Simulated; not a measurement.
**Electron–phonon scattering in ZnPt in the L10 ordering**

How good a conductor is ZnPt in the L10 ordering when only phonons scatter, and how much computing does the answer need?

Program: an electronic-structure code. Level of theory: DFT PBEsol, scalar-relativistic, plane waves, PAW. Results are calculated unless marked as measured.

The structure was built from a prototype and need not be the compound's stable phase.

### 1. The starting structure

The structure is tetragonal, space group P4/mmm (No. 123). Conventional cell: a = 2.774 Å, b = 2.774 Å, c = 3.923 Å, α = 90.00°, β = 90.00°, γ = 90.00°. Nearest to Pt lie 4 Pt at 2.77 Å and 8 Zn at 2.77 Å. Zn has 4 Zn at 2.77 Å and 8 Pt at 2.77 Å nearest. Farther neighbours are not listed.

### 2. Rough relaxation

The start is far from rest, so a relaxation with loose thresholds does the first part.

Input file input.yaml:

```yaml
crystal:
  lattice:
    - [2.7739, 0.0, 0.0]
    - [0.0, 2.7739, 0.0]
    - [0.0, 0.0, 3.92293]
  atoms:
    - { symbol: Pt, position: [0.0, 0.0, 0.0] }
    - { symbol: Zn, position: [0.5, 0.5, 0.5] }
kpoints:
  mp_grid: { grid: [8, 8, 6] }
hamiltonian:
  xc: pbesol
scf:
  occupations: { method: gaussian, width: 0.1 }
output:
  forces: true
  stress: true
  eigenvalues: true
relax:
  adjacent_minimum: "off"
  f_tol: 0.05
  max_steps: 80
  cell: { stress_tol: 0.5 }
```

Started as:

```
$ dft run input.yaml --threads 4 --pin off --max-ram 8192MiB --backend cpu --events-out ev --progress --plain --runs-dir out
```

Numbers of over 12 decimals in the logs are rounded to 6 here.

The log of the run:

```text
The last accepted step is kept in <dir> (removed where the run ends without a failure and the disk answers)
Engine: dft, aarch64-unknown-linux-gnu
Pseudopotentials: kind: paw
Pseudopotential: Pt, paw, valence charge 18, recommended cutoff 420 eV (normal), Pt.paw
Pseudopotential: Zn, paw, valence charge 12, recommended cutoff 420 eV (normal), Zn.paw
Functional definition: PBEsol
  exchange = pbesol_x
  correlation = pbesol_c
Crystal: 2 atoms, lattice volume = 30.185 Å³
Basis set: ecut = 420 eV, 585 PW (Γ), exchange–correlation on 40×40×54 points (8 copies of the dense FFT grid, shifted against one another)
Bands: 19, of which v1, the nominal top of the filled ones, is band 15 counted from 1 (14 counted from 0)
Symmetry: 16 space group operations
Space group: P4/mmm (ITA 123), of the structure as read, at distance tolerance 3.1e-5 Å
k-points: 60 of 384
Non-local potential: Pt, projectors of the file, l = 0: 3, l = 1: 2, l = 2: 2, l = 3: 1
Non-local potential: Zn, projectors of the file, l = 0: 2, l = 1: 2, l = 2: 3, l = 3: 1
PAW form: soft (Blöchl's): semilocal exchange-correlation on the pseudo side does not see the compensation charge
PAW frozen core: Pt, regenerated for the run's functional, and the local potential with it (the file was generated under x = pbe(κ = 0.804, μ = 0.219515), c = pbe(β = 0.066725))
PAW frozen core: Zn, regenerated for the run's functional, and the local potential with it (the file was generated under x = pbe(κ = 0.804, μ = 0.219515), c = pbe(β = 0.066725))
PAW one-centre angular grid: Pt, 590 points (default); XC on 64 Gauss nodes
PAW one-centre angular grid: Zn, 590 points (default); XC on 64 Gauss nodes
Initial density: superposition of atomic densities (neutral atoms: chi_scale 0, normalization atom), corrected by the library's trained network
Initial wavefunctions: pseudopotential atomic-orbital guess
Functional: x = pbesol(κ = 0.804, μ = 0.123457), c = pbesol(β = 0.046)
SCF iter   1: F=—  HF=-15665.674603 eV  |F-HF|=—  |Δ(HF+E_count)|=         —  Δρ=7.24e-3  dr2=1.38e-2  ethr=1.77e-3  ⟨swp⟩=5.0  Hψ=4865  notcnv=0
preconditioner: auto → none  [insulator: Δε(μ)=0.145 eV  Ē_g=11.261 eV  σ=0.100 eV  W_gap=0.60  n_scr=6 (ndim 8)  ℏωp=31.7 eV  f_vac=0.000  D(μ)=0.40/eV (n_scr^D=0)  ε∞_Penn≈8.9]
SCF iter   2: F=—  HF=-15665.672317 eV  |F-HF|=—  |Δ(HF+E_count)|=   2.29e-3  Δρ=1.99e-3  dr2=9.92e-4  ethr=4.60e-5  ⟨swp⟩=2.2  Hψ=2140  notcnv=0  defer=1
SCF iter   3: F=—  HF=-15665.672120 eV  |F-HF|=—  |Δ(HF+E_count)|=   1.97e-4  Δρ=9.63e-4  dr2=1.24e-4  ethr=3.31e-6  ⟨swp⟩=2.0  Hψ=1711  notcnv=0  defer=1
SCF iter   4: F=—  HF=-15665.672087 eV  |F-HF|=—  |Δ(HF+E_count)|=   3.30e-5  Δρ=2.12e-4  dr2=4.46e-6  ethr=4.15e-7  ⟨swp⟩=2.0  Hψ=1488  notcnv=0  defer=1
SCF iter   5: F=—  HF=-15665.672073 eV  |F-HF|=—  |Δ(HF+E_count)|=   1.43e-5  Δρ=3.24e-5  dr2=1.01e-7  ethr=1.49e-8  ⟨swp⟩=2.0  Hψ=2010  notcnv=0  defer=1
SCF iter   6: F=-15665.672073 eV  HF=-15665.672073 eV  |F-HF|=2.83e-9  |Δ(HF+E_count)|=   7.76e-8  Δρ=3.94e-6  dr2=4.11e-9  ethr=3.33e-10  ⟨swp⟩=4.7  Hψ=4326  notcnv=0
SCF 1 converged in 6 iterations: F = -15665.672073 eV  dr2 = 4.11e-9
  greatest PAW one-centre occupation: 1.000 electrons in one spin orbital (limit 2), on the Pt atom at site 0 (counted from 0), in its partial waves of l = 0
relax step   1: F+E_penalty+E_count = -15665.67207282 eV  Δ(F+E_penalty+E_count) = +0.000e0 eV  max|allowed force component| = 1.773e-28 eV/Å  Δτ_max = 0.0000 Å  P = -11.233 GPa  Ω = 30.185 Å³  (6 SCF iters, dr2 threshold 1.00e-7 eV, accepted)
Crystal: 2 atoms, lattice volume = 28.259 Å³
Basis set: ecut = 420 eV, 553 PW (Γ), exchange–correlation on 40×40×54 points (8 copies of the dense FFT grid, shifted against one another)
Initial density: handed on by an earlier stage of this run
Initial wavefunctions: those handed on with the density
iter 1 solved again at ethr=7.98e-5 eV; its pass at ethr=3.10e-3 eV (dr2=2.39e-2 eV) is discarded
SCF iter   1: F=—  HF=-15665.824164 eV  |F-HF|=—  |Δ(HF+E_count)|=         —  Δρ=7.33e-3  dr2=2.40e-2  ethr=7.98e-5  ⟨swp⟩=1.6  Hψ=7793  notcnv=0
preconditioner: auto → none  [insulator: Δε(μ)=0.119 eV  Ē_g=11.841 eV  σ=0.100 eV  W_gap=0.55  n_scr=6 (ndim 8)  ℏωp=32.8 eV  f_vac=0.000  D(μ)=0.26/eV (n_scr^D=0)  ε∞_Penn≈8.7]
SCF iter   2: F=—  HF=-15665.818670 eV  |F-HF|=—  |Δ(HF+E_count)|=   5.49e-3  Δρ=2.50e-3  dr2=1.54e-3  ethr=7.98e-5  ⟨swp⟩=1.9  Hψ=1335  notcnv=0
SCF iter   3: F=—  HF=-15665.818399 eV  |F-HF|=—  |Δ(HF+E_count)|=   2.71e-4  Δρ=6.17e-4  dr2=4.49e-5  ethr=5.13e-6  ⟨swp⟩=2.3  Hψ=1785  notcnv=0
SCF iter   4: F=—  HF=-15665.818393 eV  |F-HF|=—  |Δ(HF+E_count)|=   6.50e-6  Δρ=3.46e-4  dr2=1.76e-5  ethr=1.50e-7  ⟨swp⟩=2.2  Hψ=2070  notcnv=0
SCF iter   5: F=—  HF=-15665.818384 eV  |F-HF|=—  |Δ(HF+E_count)|=   8.20e-6  Δρ=4.87e-5  dr2=3.11e-7  ethr=5.88e-8  ⟨swp⟩=2.1  Hψ=1649  notcnv=0
SCF iter   6: F=-15665.818384 eV  HF=-15665.818384 eV  |F-HF|=6.57e-8  |Δ(HF+E_count)|=   1.88e-8  Δρ=1.79e-5  dr2=7.45e-8  ethr=6.67e-10  ⟨swp⟩=7.0  Hψ=6016  notcnv=0
SCF 2 converged in 6 iterations: F = -15665.818384 eV  dr2 = 7.45e-8
relax step   2: F+E_penalty+E_count = -15665.81838428 eV  Δ(F+E_penalty+E_count) = -1.463e-1 eV  max|allowed force component| = 7.396e-31 eV/Å  Δτ_max = 0.0000 Å  P = -1.138 GPa  Ω = 28.259 Å³  energy of the carried Pulay correction = +1.188e-3 eV  (6 SCF iters, dr2 threshold 2.00e-7 eV, accepted)
Crystal: 2 atoms, lattice volume = 27.807 Å³
Basis set: ecut = 420 eV, 543 PW (Γ), exchange–correlation on 40×40×54 points (8 copies of the dense FFT grid, shifted against one another)
iter 1 solved again at ethr=1.69e-5 eV; its pass at ethr=3.10e-3 eV (dr2=5.08e-3 eV) is discarded
SCF iter   1: F=—  HF=-15665.873380 eV  |F-HF|=—  |Δ(HF+E_count)|=         —  Δρ=4.47e-3  dr2=5.08e-3  ethr=1.69e-5  ⟨swp⟩=2.4  Hψ=9257  notcnv=0
preconditioner: auto → none  [metal: Δε(μ)=0.053 eV  Ē_g=11.950 eV  σ=0.100 eV  W_gap=0.29  n_scr=6 (ndim 8)  ℏωp=33.0 eV  f_vac=0.000  D(μ)=0.60/eV (n_scr^D=2)]
SCF iter   2: F=—  HF=-15665.872357 eV  |F-HF|=—  |Δ(HF+E_count)|=   1.02e-3  Δρ=1.96e-3  dr2=4.71e-4  ethr=1.69e-5  ⟨swp⟩=2.2  Hψ=1427  notcnv=0
SCF iter   3: F=—  HF=-15665.872328 eV  |F-HF|=—  |Δ(HF+E_count)|=   2.88e-5  Δρ=4.95e-4  dr2=2.35e-5  ethr=1.57e-6  ⟨swp⟩=2.3  Hψ=1882  notcnv=0
SCF iter   4: F=—  HF=-15665.872314 eV  |F-HF|=—  |Δ(HF+E_count)|=   1.45e-5  Δρ=1.97e-4  dr2=5.30e-6  ethr=7.85e-8  ⟨swp⟩=3.2  Hψ=2307  notcnv=0
iter 5 did not close the SCF: its close was put off for the readings that it lacked (scf_convergence_deferred on its scf_iter line)
SCF iter   5: F=-15665.872311 eV  HF=-15665.872312 eV  |F-HF|=5.65e-8  |Δ(HF+E_count)|=   2.34e-6  Δρ=2.28e-5  dr2=8.30e-8  ethr=1.77e-8  ⟨swp⟩=3.4  Hψ=2185  notcnv=0
SCF iter   6: F=-15665.872311 eV  HF=-15665.872312 eV  |F-HF|=1.56e-8  |Δ(HF+E_count)|=   6.45e-9  Δρ=7.55e-6  dr2=1.74e-8  ethr=2.77e-10  ⟨swp⟩=5.8  Hψ=6798  notcnv=0
SCF 3 converged in 6 iterations: F = -15665.872311 eV  dr2 = 1.74e-8
relax step   3: F+E_penalty+E_count = -15665.87231150 eV  Δ(F+E_penalty+E_count) = -5.393e-2 eV  max|allowed force component| = 1.381e-30 eV/Å  Δτ_max = 0.0000 Å  P = +0.993 GPa  Ω = 27.807 Å³  energy of the carried Pulay correction = +1.465e-3 eV  (6 SCF iters, dr2 threshold 2.00e-7 eV, accepted)
[...]
relax step   4: F+E_penalty+E_count = -15665.87518590 eV  Δ(F+E_penalty+E_count) = -2.874e-3 eV  max|allowed force component| = 2.860e-30 eV/Å  Δτ_max = 0.0000 Å  P = -0.102 GPa  Ω = 27.929 Å³  energy of the carried Pulay correction = +1.382e-3 eV  (6 SCF iters, dr2 threshold 2.00e-7 eV, accepted)
Basis set: ecut = 420 eV, 543 PW (Γ), exchange–correlation on 40×40×48 points (8 copies of the dense FFT grid, shifted against one another)
Initial wavefunctions: pseudopotential atomic-orbital guess (no wavefunctions were taken with the density)
iter 1 solved again at ethr=4.18e-8 eV; its pass at ethr=3.10e-3 eV (dr2=1.25e-5 eV) is discarded
SCF iter   1: F=—  HF=-15665.874130 eV  |F-HF|=—  |Δ(HF+E_count)|=         —  Δρ=4.04e-4  dr2=3.67e-6  ethr=4.18e-8  ⟨swp⟩=3.0  Hψ=8151  notcnv=0
preconditioner: auto → none  [metal: Δε(μ)=0.045 eV  Ē_g=11.904 eV  σ=0.100 eV  W_gap=0.24  n_scr=6 (ndim 8)  ℏωp=33.0 eV  f_vac=0.000  D(μ)=0.60/eV (n_scr^D=2)]
SCF iter   2: F=—  HF=-15665.874131 eV  |F-HF|=—  |Δ(HF+E_count)|=   9.19e-7  Δρ=2.31e-4  dr2=2.65e-6  ethr=1.22e-8  ⟨swp⟩=2.0  Hψ=1632  notcnv=0
SCF iter   3: F=—  HF=-15665.874133 eV  |F-HF|=—  |Δ(HF+E_count)|=   2.09e-6  Δρ=6.43e-5  dr2=4.90e-7  ethr=8.84e-9  ⟨swp⟩=2.0  Hψ=1640  notcnv=0
SCF iter   4: F=—  HF=-15665.874133 eV  |F-HF|=—  |Δ(HF+E_count)|=   1.93e-7  Δρ=9.47e-6  dr2=3.94e-9  ethr=1.63e-9  ⟨swp⟩=2.0  Hψ=1732  notcnv=0
iter 5 did not close the SCF: its close was put off for the readings that it lacked (scf_convergence_deferred on its scf_iter line)
SCF iter   5: F=-15665.874133 eV  HF=-15665.874133 eV  |F-HF|=1.07e-10  |Δ(HF+E_count)|=   8.50e-9  Δρ=1.31e-6  dr2=9.34e-11  ethr=1.31e-11  ⟨swp⟩=2.2  Hψ=1859  notcnv=0
SCF iter   6: F=-15665.874133 eV  HF=-15665.874133 eV  |F-HF|=3.64e-12  |Δ(HF+E_count)|=  1.33e-10  Δρ=1.29e-7  dr2=2.96e-12  ethr=1.00e-12  ⟨swp⟩=2.2  Hψ=3476  notcnv=0
SCF 5 converged in 6 iterations: F = -15665.874133 eV  dr2 = 2.96e-12
relax step   5: F+E_penalty+E_count = -15665.87413255 eV  Δ(F+E_penalty+E_count) = +1.053e-3 eV  max|allowed force component| = 2.071e-30 eV/Å  Δτ_max = 0.0000 Å  P = -0.110 GPa  Ω = 27.929 Å³  stress off target by 1.95e-1 GPa  SCF on the basis re-selected at this cell (its energy is not comparable with the rows above)  (6 SCF iters)
basis re-selected at this cell: Δ(F+E_penalty+E_count) = +1.053e-3 eV, ΔP = -0.008 GPa vs the last step (what re-selecting the basis moved, of the pressure what is left beyond the Pulay correction that the steps carried, after the strain that the cell walked since its last selection, with what the two solves' SCF thresholds leave and, on support functions, any second-order correction that the steps lacked; it is no measure of the basis error at this ecutwfc). The dense FFT grid was sized anew with the basis: this SCF ran on 20×20×24 points, the steps before it on 20×20×27, so part of this shift can come from that change (see relax.cell in the input reference). [rest of the remark cut]
SCF converged after 6 iterations
Free energy (F): -15665.874133 eV
Harris-Foulkes:  -15665.874133 eV  (|F-HF|=3.64e-12)
Internal energy: -15665.871126 eV  (E = F + TS)
E sigma→0 (E₀):  -15665.872629 eV
Entropy (-TS):   -0.003007 eV (-1.503 meV/atom)
Fermi energy:    18.565795 eV
--- Per-component energies (eV) ---
  E_band       = -73.123301
  E_kinetic    = 771.959757
  E_local      = -2946.747928  (includes V_loc(G=0)·N_el)
  E_nonlocal   = 816.616765
  E_hartree    = 1163.682714
  E_xc         = -397.851960
  E_vxc        = -357.340688  (∫ρ·V_xc dr)
  E_paw        = -11105.950079  (= ΣΔE_a)
  E_vpaw       = -684.976433  (= ΣTr[D̂ρ^β])
  E_aug_tail   = -0.000142  (compensation charges beyond the density's cutoff)
  E_ewald      = -3968.664590
  E_core_change = 1.084336  (= ΣΔE_core)
  E_smearing   = -0.003007  (= −TS)
  E_closure    = 0.000000  (closes the sum)
  Σ components = -15665.874133   (vs F -15665.874133, Δ=0.00e0)
--- Forces (eV/Å), atoms counted from 1 ---
  atom   1  Pt    -0.00000000    -0.00000000     0.00000000
  atom   2  Zn     0.00000000     0.00000000     0.00000000
  max |Σ_I F_I| component: 3.06e-30 eV/Å
--- Stress (GPa, compression-positive) ---
       -0.066742       0.000000       0.000000
        0.000000      -0.066742      -0.000000
        0.000000      -0.000000      -0.195279
  P = ⅓ Tr σ = -0.1096 GPa (-1.096 kbar)
--- Band table (eV; the first three rows and the last of 60) ---
  k-point 0: bands = [... 11 lower, 14.3806, 16.9619, 16.9619, 17.5693, 20.6992, 27.0615, 27.0615, 27.4731]
  k-point 1: bands = [... 11 lower, 14.2048, 16.7088, 16.7088, 17.5506, 19.0802, 27.8466, 27.8466, 29.7834]
  k-point 2: bands = [... 11 lower, 13.4242, 16.2459, 16.2459, 17.0579, 17.5132, 29.8886, 29.8886, 31.3695]
  k-point 59: bands = [... 11 lower, 13.1983, 17.1383, 18.7600, 21.3397, 23.6822, 23.6822, 24.0771, 25.5637]
--- Relaxed structure (4 steps of the walk, 4 accepted, 1 SCFs on fresh bases) ---
  F+E_penalty+E_count = -15665.87413255 eV   max|allowed force component| = 2.071e-30 eV/Å   (the final SCF, on the basis selected at the relaxed cell)
  cell:  # Å, volume = 27.9288 Å³
    - [2.824115, 0, 0]
    - [0, 2.824115, 0]
    - [0, 0, 3.501765]
  atoms:
    - { symbol: Pt, position: [0, 0, 0] }
    - { symbol: Zn, position: [0.5, 0.5, 0.500000] }
```

Run time: 3.9 s. Hardware: 4 threads of Arm Neoverse V1, shared host; peak memory 0.34 GiB.

The steps of the relaxation:

```csv
step,energy less that of the first step (eV),largest force component (eV/Å),pressure (GPa),volume (Å³)
1,0.0000,0.0000,-11.23,30.19
2,-0.1463,0.0000,-1.14,28.26
3,-0.2002,0.0000,0.99,27.81
4,-0.2031,0.0000,-0.10,27.93
5*,-0.2021,0.0000,-0.11,27.93
```

Relaxation steps marked * repeat the geometry before them on a plane-wave basis chosen anew for their cell, so energy and pressure can jump there.

The run keeps the 16 symmetry operations that it works with, so distortions that break them were not tested.

```csv
"conventional cell, symmetrised",before,after,change
a (Å),2.774,2.824,+1.8 %
b (Å),2.774,2.824,+1.8 %
c (Å),3.923,3.502,-10.7 %
volume (Å³/atom),15.09,13.96,-7.5 %
```

The relaxed structure:

```xyz
2
Lattice="2.8241 0.0000 0.0000 0.0000 2.8241 0.0000 0.0000 0.0000 3.5018" Properties=species:S:1:pos:R:3 pbc="T T T"
Pt    0.0000    0.0000    0.0000
Zn    1.4121    1.4121    1.7509
```

Numbers from this step:

| Quantity | Value |
| --- | --- |
| pressure | -0.1096 GPa |
| volume per atom | 13.96 Å³ |
| metallic on mesh | yes |
| gap on the k-mesh | 0 eV |

The largest force is now zero by symmetry and the largest stress component 0.20 GPa.

### 3. Relaxing cell and atoms

Lattice constant and positions set the bands and the force constants, so the cell is relaxed first.

input.yaml, the sections that differ from step 2:

```yaml
crystal:
  lattice:
    - [2.8241151146, 0.0, 0.0]
    - [0.0, 2.8241151146, 0.0]
    - [0.0, 0.0, 3.5017652847]
  atoms:
    - { symbol: Pt, position: [0.0, 0.0, 0.0] }
    - { symbol: Zn, position: [0.5, 0.5, 0.5] }
kpoints:
  mp_grid: { grid: [10, 10, 8] }
relax:
  adjacent_minimum: "off"
  f_tol: 0.005
  max_steps: 80
  cell: { stress_tol: 0.05 }
# hamiltonian, scf, output: as in step 2
```

The log of the run:

```text
[the first part of the log is left out]
  E_xc         = -397.852240
  E_vxc        = -357.340912  (∫ρ·V_xc dr)
  E_paw        = -11105.941261  (= ΣΔE_a)
  E_vpaw       = -684.949675  (= ΣTr[D̂ρ^β])
  E_aug_tail   = -0.000141  (compensation charges beyond the density's cutoff)
  E_ewald      = -3969.080957
  E_core_change = 1.084336  (= ΣΔE_core)
  E_smearing   = -0.002759  (= −TS)
  E_closure    = 0.000000  (closes the sum)
  Σ components = -15665.864843   (vs F -15665.864843, Δ=0.00e0)
[...]
--- Stress (GPa, compression-positive) ---
       -0.021003       0.000000       0.000000
        0.000000      -0.021003       0.000000
        0.000000       0.000000      -0.010487
  P = ⅓ Tr σ = -0.0175 GPa (-0.175 kbar)
--- Band table (eV; the first three rows and the last of 105) ---
[...]
--- Relaxed structure (4 steps of the walk, 4 accepted, 1 SCFs on fresh bases) ---
[...]
cell:  # Å, volume = 27.9247 Å³
    - [2.829941, 0, 0.0]
    - [0, 2.829941, 0.0]
    - [0.0, 0.0, 3.486854]
  atoms:
    - { symbol: Pt, position: [0, 0, 0.0] }
    - { symbol: Zn, position: [0.5, 0.5, 0.5] }
```

The job ended after 5.3 s (4 threads; peak memory 0.38 GiB; 18 s of CPU time).

Step by step:

```csv
step,energy less that of the first step (eV),largest force component (eV/Å),pressure (GPa),volume (Å³)
1,0.0000,0.0000,0.00,27.93
2,-0.0001,0.0000,-0.07,27.94
3,-0.0002,0.0000,0.20,27.90
4,-0.0002,0.0000,-0.02,27.92
5,-0.0002,0.0000,-0.02,27.92
```

The log counts 1 steps on a newly chosen plane-wave basis, not all of them marked here; energy and pressure can jump at such steps.

```csv
"conventional cell, symmetrised",before,after,change
a (Å),2.824,2.830,+0.2 %
b (Å),2.824,2.830,+0.2 %
c (Å),3.502,3.487,-0.4 %
volume (Å³/atom),13.96,13.96,-0.0 %
```

The relaxed structure:

```xyz
2
Lattice="2.8299 0.0000 0.0000 0.0000 2.8299 0.0000 0.0000 0.0000 3.4869" Properties=species:S:1:pos:R:3 pbc="T T T"
Pt    0.0000    0.0000    0.0000
Zn    1.4150    1.4150    1.7434
```

This step gave:

```yaml
pressure: -0.01750 GPa
```

The largest force is now zero by symmetry and the largest stress component 0.021 GPa.

### 4. Tight relaxation

No force is left; the cell is relaxed once more with another smearing and tight thresholds.

input.yaml, the sections that differ from step 3:

```yaml
crystal:
  lattice:
    - [2.8299407208, 0.0, 0.0]
    - [0.0, 2.8299407208, 0.0]
    - [0.0, 0.0, 3.4868535364]
  atoms:
    - { symbol: Pt, position: [0.0, 0.0, 0.0] }
    - { symbol: Zn, position: [0.5, 0.5, 0.5] }
scf:
  occupations: { method: methfessel_paxton, width: 0.2 }
relax:
  adjacent_minimum: "off"
  f_tol: 0.001
  max_steps: 60
  cell: { stress_tol: 0.01 }
# kpoints, hamiltonian, output: as in step 3
```

The log of the run:

```text
[the first part of the log is left out]
  E_xc         = -397.855855
  E_vxc        = -357.345600  (∫ρ·V_xc dr)
  E_paw        = -11105.938534  (= ΣΔE_a)
  E_vpaw       = -684.946465  (= ΣTr[D̂ρ^β])
  E_aug_tail   = -0.000141  (compensation charges beyond the density's cutoff)
  E_ewald      = -3969.245630
  E_core_change = 1.084336  (= ΣΔE_core)
  E_smearing   = -0.000894  (= −TS)
  E_closure    = 0.000000  (closes the sum)
  Σ components = -15665.863810   (vs F -15665.863810, Δ=0.00e0)
[...]
--- Stress (GPa, compression-positive) ---
       -0.000054       0.000000       0.000000
        0.000000      -0.000054       0.000000
        0.000000       0.000000      -0.000530
  P = ⅓ Tr σ = -0.0002 GPa (-0.002 kbar)
--- Band table (eV; the first three rows and the last of 105) ---
[...]
--- Relaxed structure (3 steps of the walk, 3 accepted, 1 SCFs on fresh bases) ---
[...]
cell:  # Å, volume = 27.9212 Å³
    - [2.829806, 0, 0.0]
    - [0, 2.829806, 0.0]
    - [0.0, 0.0, 3.486750]
  atoms:
    - { symbol: Pt, position: [0.0, 0, 0.0] }
    - { symbol: Zn, position: [0.5, 0.5, 0.500000] }
```

It took 3.6 s on 4 threads; peak memory 0.37 GiB; 13 s of CPU time.

Little changed from the start: no atom moved by 0.005 Å and no cell edge by 0.1 %.

Numbers from this step:

```yaml
pressure: -2.13e-4 GPa
```

The largest force is now zero by symmetry and the largest stress component 5.3e-4 GPa, small enough for phonons.

(Continued in part 2 of 4.)

[Logs are printed without paths, hosts, clocks, repeated set-up lines and the standing remarks that a program may print on its own settings, such as how far it seeks lower states.]

[Hosts, paths, dates, database ids (printed as entryN), source tags and the programs' standing remarks are cut or masked in the printed files.]
